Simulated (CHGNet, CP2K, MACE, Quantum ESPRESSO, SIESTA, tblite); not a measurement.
# Binding in graphene/h-AlN heterobilayer (68 atoms), from plane waves to learned potentials

Aim: the interaction energy between the parts of graphene/h-AlN heterobilayer (68 atoms) at a plane-wave level, and what other programs and methods make of it.

The results are calculated values.

**1. The structure**

The cell holds 68 atoms (42 C, 13 Al and 13 N), with edges of 11.28, 11.28 and 19.44 Å. Recipe: 21 cells of graphene (a = 2.46 Å, strained +0.05 %) and 13 cells of h-AlN (a = 3.13 Å, -0.05 %) on one hexagonal cell, twist 57.00 deg; facing planes 3.44 Å apart; 16 Å of vacuum; displaced by a Gaussian of 0.01 Å. Regions: layer 1, 42 atoms; layer 2, 26 atoms.

**2. The reference input**

Quantum ESPRESSO 7.5: Kohn-Sham DFT, PBE+D3(BJ), SSSP efficiency 1.3.0 pseudopotentials, plane waves. Its input, pw.in, for the unchanged cell:

```
&control
  calculation = 'scf'
  pseudo_dir = './pseudo'
  outdir = './tmp'
  disk_io = 'none'
  tprnfor = .true.
/
&system
  ibrav = 0
  nat = 68
  ntyp = 3
  ecutwfc = 60
  ecutrho = 480
  nosym = .true.
  occupations = 'smearing'
  smearing = 'fd'
  degauss = 0.003675
  vdw_corr = 'dft-d3'
  dftd3_version = 4
  dftd3_threebody = .false.
/
&electrons
  conv_thr = 3.4e-07
  electron_maxstep = 100
  mixing_beta = 0.2
  mixing_mode = 'local-TF'
  diagonalization = 'david'
/
ATOMIC_SPECIES
C 12.011 C.upf
Al 26.982 Al.upf
N 14.007 N.upf
CELL_PARAMETERS angstrom
11.27930 0.00000 0.00000
-5.63965 9.76816 0.00000
0.00000 0.00000 19.44000
ATOMIC_POSITIONS crystal
C 0.09688 0.14303 0.41041
C 0.14178 0.04709 0.41142
C 0.14206 0.37869 0.41092
C 0.19092 0.28501 0.41191
[... 62 atom lines left out ...]
Al 0.03663 0.06369 0.58818
N 0.08968 0.93405 0.58860
K_POINTS gamma
```

```console
$ OMP_NUM_THREADS=1 mpirun -np 4 pw.x -in pw.in > output.txt
```

Elapsed: 6.1 min, on 4 MPI ranks of Arm Neoverse V2, shared host; peak memory 5.8 GiB.

It converged with an r.m.s. force component of 0.48 eV/Å.

**3. Programs and settings**

Every level solves the same cells as single points, and levels with atom-centred bases add cells with ghost atoms. CPU time is summed over a level's finished runs, on a host shared with the other runs, so it is rough; the force column is the median over cells of the r.m.s. difference of force components from the reference.

| level | basis or training data | k-points | runs finished | CPU time | peak memory (GiB) | force difference (meV/Å) |
| --- | --- | --- | --- | --- | --- | --- |
| QE, PBE+D3(BJ) | plane waves, SSSP efficiency, 60/480 Ry | Γ | 3 of 3 | 46 min | 5.8 | reference |
| CP2K double zeta, PBE+D3(BJ) | DZVP-UZH, GTH-PBE potentials, 600 Ry | Γ | 5 of 5 | - | - | 9.8 |
| CP2K triple zeta, PBE+D3(BJ) | TZVP-UZH, GTH-PBE potentials, 600 Ry | Γ | 5 of 5 | - | - | 11 |
| tblite GFN1-xTB | tight binding with its own dispersion term | Γ | 3 of 3 | - | - | 64 |
| CHGNet 0.3.0 | trained on PBE(+U) plane-wave data | - | 3 of 3 | - | - | 209 |
| MACE MPA-0 medium | trained on PBE(+U) plane-wave data | - | 3 of 3 | - | - | 206 |

The reference's own r.m.s. force component runs from 294 to 560 meV/Å over these cells.

**4. Interaction energy**

Whole cell less its two parts, each frozen at its place in the whole and solved in the same cell at the same level, so that each level's energy zero cancels. The face is 110.2 Å²; the nearest atoms of the two parts stand 3.43 Å apart. Counterpoise: each part solved again with the other's basis functions left in place, without its atoms.

| level | interaction (eV) | per area (meV/Å²) | with counterpoise (meV/Å²) | pairwise dispersion term (meV/Å²) | the rest (meV/Å²) | net force on the upper part, outwards (eV/Å) |
| --- | --- | --- | --- | --- | --- | --- |
| QE, PBE+D3(BJ) | -1.939 | -17.6 | - | -21.5 | 3.9 | 0.26 |
| CP2K double zeta, PBE+D3(BJ) | -1.998 | -18.1 | -16.9 | -21.5 | 3.4 | 0.24 |
| CP2K triple zeta, PBE+D3(BJ) | -1.964 | -17.8 | -17.0 | -21.5 | 3.7 | 0.27 |
| tblite GFN1-xTB | -2.682 | -24.3 | - | - | - | 1.15 |
| CHGNet 0.3.0 | 2.449 | 22.2 | - | - | - | 3.93 |
| MACE MPA-0 medium | 7.646 | 69.4 | - | - | - | -2.89 |

The rest is the uncorrected interaction less the dispersion term. Worked for the reference: -21125.8145 eV for the whole, less -10540.7466 and -10583.1292 eV for the parts, leaves -1.9387 eV; over 110.2 Å² that is -17.6 meV/Å², or -0.28 J/m².

**5. Findings**

With plane waves (PBE+D3(BJ)) the parts bind by 17.6 meV/Å² at this geometry: the dispersion term gives -21.5 and the rest 3.9 meV/Å². The reference's net force on the upper part is 0.26 eV/Å away from the lower one, so its minimum lies at another spacing. CP2K double zeta, PBE+D3(BJ) gives -18.1 meV/Å²; counterpoise takes 1.2 off the binding and leaves -16.9, both within 1 meV/Å² of the reference.

CP2K triple zeta, PBE+D3(BJ) gives -17.8 meV/Å²; counterpoise takes 0.8 off the binding and leaves -17.0, both within 1 meV/Å² of the reference. CP2K double zeta, PBE+D3(BJ) and CP2K triple zeta, PBE+D3(BJ) share the reference's dispersion term within 1 meV/Å², so agreement with it tests only the rest. The net force on the upper part has the other sign in MACE MPA-0 medium. The learned potentials give 22.2 (CHGNet 0.3.0) and 69.4 (MACE MPA-0 medium) meV/Å². They carry no dispersion term, so the fair yardstick is the reference without it, 3.9 meV/Å². CHGNet 0.3.0 and MACE MPA-0 medium lie over 10 meV/Å² from it. tblite GFN1-xTB gives -24.3 meV/Å², 1.4 times the reference.

Caveats: The parts are frozen, so their deformation isn't counted. Without counterpoise, atom-centred bases tend to overbind, since each part borrows the other's functions; counterpoise can overcorrect a small basis. The parts also feel their periodic images across the vacuum, and no dipole correction is made. No level relaxed the geometry, so these aren't equilibrium binding energies. The reference samples only Γ, in a cell whose shortest periodic width is 10 Å. The reference isn't exact: its cutoffs and mesh weren't converged further here. The learned potentials mimic data converged in k, so the sampling error of the reference's coarse mesh counts against them here, while programs on the same mesh share it. Where levels are smeared, the DFT runs use Fermi–Dirac occupations at 580 K (0.05 eV), and energies are free energies.

[Logs are printed without paths, hosts, clocks, repeated set-up lines and the standing remarks that a program may print on its own settings, such as how far it seeks lower states.]

[Hosts, paths, dates, database ids (printed as entryN), source tags and the programs' standing remarks are cut or masked in the printed files.]
